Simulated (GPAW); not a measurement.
```
! title: TaSi2P4 monolayer: work function by functional and basis
! method: GPAW, PAW setups; slab in vacuum (and 2 further levels or steps)
! program: GPAW 26.7.0
! settings of one run: mode pw, cutoff 400 eV, PBE, k mesh (9, 9), fermi-dirac smearing, smearing width 0.05 eV, nbands 200, dipole on, probe 5.8 Å, vac 8 Å, collinear spin, starting moments 0 0 0 1 0 0 0 μB
! cost: 10 runs, 82 min in all on 1 thread of Arm Neoverse V1, shared host (the runs of this entry)
! notes: One magnetic start was tried; another order may lie lower. The layer’s cell and atoms come from the relaxation; spin-orbit coupling and temperature are left out.
! work function, both faces: 5.38 eV
! dipole along the normal: -1.8e-4 e Å
CELL_PARAMETERS angstrom
3.53711 0.00000 0.00000
-1.76856 3.06323 0.00000
0.00000 0.00000 25.49350
ATOMIC_POSITIONS crystal
P 0.00000 0.00000 0.31381
Si 0.33333 0.66667 0.35326
P 0.33333 0.66667 0.44220
Ta 0.00000 0.00000 0.50000
P 0.33333 0.66667 0.55779
Si 0.33333 0.66667 0.64674
P 0.00000 0.00000 0.68619
```

[Logs are printed without paths, hosts, clocks, repeated set-up lines and the standing remarks that a program may print on its own settings, such as how far it seeks lower states.]

[Hosts, paths, dates, database ids (printed as entryN), source tags and the programs' standing remarks are cut or masked in the printed files.]
